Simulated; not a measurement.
# Converging the field response of a BaCeO3 (001), CeO2 faces film, part 2 of 2

Aim: a convergence study of the equivalent conductor thickness of a BaCeO3 (001), CeO2 faces film, with the cost of each setting.

Plane-wave DFT, PBE, built-in PAW (the session's first sound run).

So far, equivalent conductor thickness p/(ε₀AE) (Å): step 2 (run, setting first choice) 9.34; step 13 (run, box 26.9 Å (run 4)) 9.34; step 14 (run, box 26.9 Å (run 5)) 9.34; step 15 (run, box 26.9 Å (run 6)) 9.35; step 16 (run, box 26.9 Å (run 7)) 9.39.

### 17. Single point, box 26.9 Å (run 5)

Contents of input.yaml:

```yaml
crystal:
  lattice:
    - [4.44, 0.0, 0.0]
    - [0.0, 4.44, 0.0]
    - [0.0, 0.0, 26.88]
  atoms:
    - { symbol: Ce, position: [0.5, 0.5, 0.3348214286] }
    - { symbol: O, position: [0.0, 0.5, 0.3348214286] }
    - { symbol: O, position: [0.5, 0.0, 0.3348214286] }
    - { symbol: Ba, position: [0.0, 0.0, 0.4174107143] }
    - { symbol: O, position: [0.5, 0.5, 0.4174107143] }
    - { symbol: Ce, position: [0.5, 0.5, 0.5] }
    - { symbol: O, position: [0.0, 0.5, 0.5] }
    - { symbol: O, position: [0.5, 0.0, 0.5] }
    - { symbol: Ba, position: [0.0, 0.0, 0.5825892857] }
    - { symbol: O, position: [0.5, 0.5, 0.5825892857] }
    - { symbol: Ce, position: [0.5, 0.5, 0.6651785714] }
    - { symbol: O, position: [0.0, 0.5, 0.6651785714] }
    - { symbol: O, position: [0.5, 0.0, 0.6651785714] }
kpoints:
  mp_grid: { grid: [6, 6, 1] }
hamiltonian:
  xc: pbe
scf:
  occupations: { method: fixed }
  convergence: { dr2_threshold: 1.0e-06 }
efield:
  axis: 3
  dipole_correction: true
  ramp_position: 0.97
  ramp_width: 0.06
  amplitude: 0.1
output:
  write_potential: true
  write_density: true
  volumetric_format: npy
```

Launch:

```
$ dft run input.yaml --threads 4 --pin off --max-ram 6144MiB --backend cpu --events-out ev --progress --plain --runs-dir out
```

Elapsed: 13 s, on 4 threads of Intel Xeon Platinum 8488C (Sapphire Rapids), shared host; peak memory 1.3 GiB.

The dipole corresponds to a conductor 9.345 Å thick, +0.02 % from the first choice, at 0.93 times its CPU time.

### 18. Single point, box 26.9 Å (run 6)

input.yaml, as its differences from that of step 17:

```diff
@@ -25,3 +25,3 @@
   occupations: { method: fixed }
-  convergence: { dr2_threshold: 1.0e-06 }
+  convergence: { dr2_threshold: 1.0e-08 }
 efield:
```

It took 13 s on 4 threads; peak memory 1.3 GiB.

The dipole corresponds to a conductor 9.343 Å thick, +0.00 % from the first choice, at 0.97 times its CPU time.

### 19. Single point, box 26.9 Å (run 7)

This step: plane-wave DFT, LDA, built-in PAW.

input.yaml, as its differences from that of step 18:

```diff
@@ -22,6 +22,6 @@
 hamiltonian:
-  xc: pbe
+  xc: lda
 scf:
   occupations: { method: fixed }
-  convergence: { dr2_threshold: 1.0e-08 }
+  convergence: { dr2_threshold: 1.0e-10 }
 efield:
```

It took 14 s on 4 threads; peak memory 1.3 GiB; 52 s of CPU time.

The dipole corresponds to a conductor 9.354 Å thick, +0.12 % from the first choice, at 1.0 times its CPU time.

### 20. Single point, box 26.9 Å (run 8)

This step: plane-wave DFT, PBE, norm-conserving.

input.yaml, as its differences from that of step 19:

```diff
@@ -22,3 +22,4 @@
 hamiltonian:
-  xc: lda
+  xc: pbe
+  pseudopotentials: { kind: nc }
 scf:
```

Wall time 0.03 s (4 threads); peak memory 0.12 GiB.

The input was rejected at the start.

The program's message: “Error: no pseudopotential record for Ce at <dir> Nothing was run.”

### 21. Run, box 26.9 Å (run 8)

This step: plane-wave DFT, PBE, JTH PAW.

input.yaml, as its differences from that of step 20:

```diff
@@ -23,3 +23,3 @@
   xc: pbe
-  pseudopotentials: { kind: nc }
+  pseudopotentials: { kind: paw, source: jth }
 scf:
```

Elapsed: 85 s, on 4 threads; peak memory 4.2 GiB.

The dipole corresponds to a conductor 9.356 Å thick, +0.14 % from the first choice, at 6.3 times its CPU time.

### 22. Side by side

Times are for 4 threads of Intel Xeon Platinum 8488C (Sapphire Rapids), shared host. The series side by side:

```
no.                   setting  equivalent conductor thickness p/(ε₀AE) (Å)   time  memory (GiB)
  1              first choice                                        9.343   14 s           1.3
  2             cutoff 250 eV                                        9.369  7.1 s          0.81
  3             cutoff 330 eV                                        9.343  9.9 s             1
  4             cutoff 600 eV                                        9.343   23 s           1.9
  5                  mesh 1x1                                        9.752  1.8 s          0.61
  6                  mesh 2x2                                        9.327  3.3 s          1.00
  7                  mesh 3x3                                        9.337  5.1 s          0.91
  8                mesh 12x12                                        9.343   42 s           1.7
  9               vacuum 10 Å                                        9.337   10 s           1.0
 10               vacuum 14 Å                                        9.343   12 s           1.2
 11               vacuum 26 Å                                        9.342   17 s           1.5
 12           field 0.005 V/Å                                        9.343   12 s           1.3
 13            field 0.03 V/Å                                        9.342   12 s           1.3
 14             field 0.3 V/Å                                        9.348   14 s           1.3
 15    SCF threshold 1e-04 eV                                        9.393   13 s           1.3
 16    SCF threshold 1e-06 eV                                        9.345   13 s           1.3
 17    SCF threshold 1e-08 eV                                        9.343   13 s           1.3
 18  LDA, built-in PAW (420 eV)                                        9.354   14 s           1.3
 19    PBE, JTH PAW (1380 eV)                                        9.356   85 s           4.2
```

### 23. Outcome

| Item | Value |
| --- | --- |
| equivalent conductor thickness, first choice | 9.343 Å |
| equivalent conductor thickness, cutoff 600 eV | 9.343 Å |
| equivalent conductor thickness, mesh 1x1 | 9.752 Å |
| equivalent conductor thickness, vacuum 26 Å | 9.342 Å |
| equivalent conductor thickness, LDA, built-in PAW (420 eV) | 9.354 Å |

What this shows: The first choice gives 9.34 Å. Numerical settings off by more than 1 % against it: mesh 1x1 (+4.4 %). The cheapest single change that stays within 0.5 % is mesh 2x2, at 23 % of the CPU time. Functionals and files move it by +0.1 % (LDA, built-in PAW (420 eV)) and +0.1 % (PBE, JTH PAW (1380 eV)). The film is symmetric and its atoms are held, so the dipole is the electronic response to the field alone. Times of a few seconds on a shared host rank the settings only roughly. In 1 run of the series (vacuum 10 Å) the program warns that electrons reach the sawtooth's ramp, which makes dipole and work function less sure.

[Logs are printed without paths, hosts, clocks, repeated set-up lines and the standing remarks that a program may print on its own settings, such as how far it seeks lower states.]

[Hosts, paths, dates, database ids (printed as entryN), source tags and the programs' standing remarks are cut or masked in the printed files.]

[Maps of the electrostatic potential energy from the program leave out the sawtooth potential of an applied field or a dipole correction, so their vacuum need not be flat; planar profiles and work functions include it.]
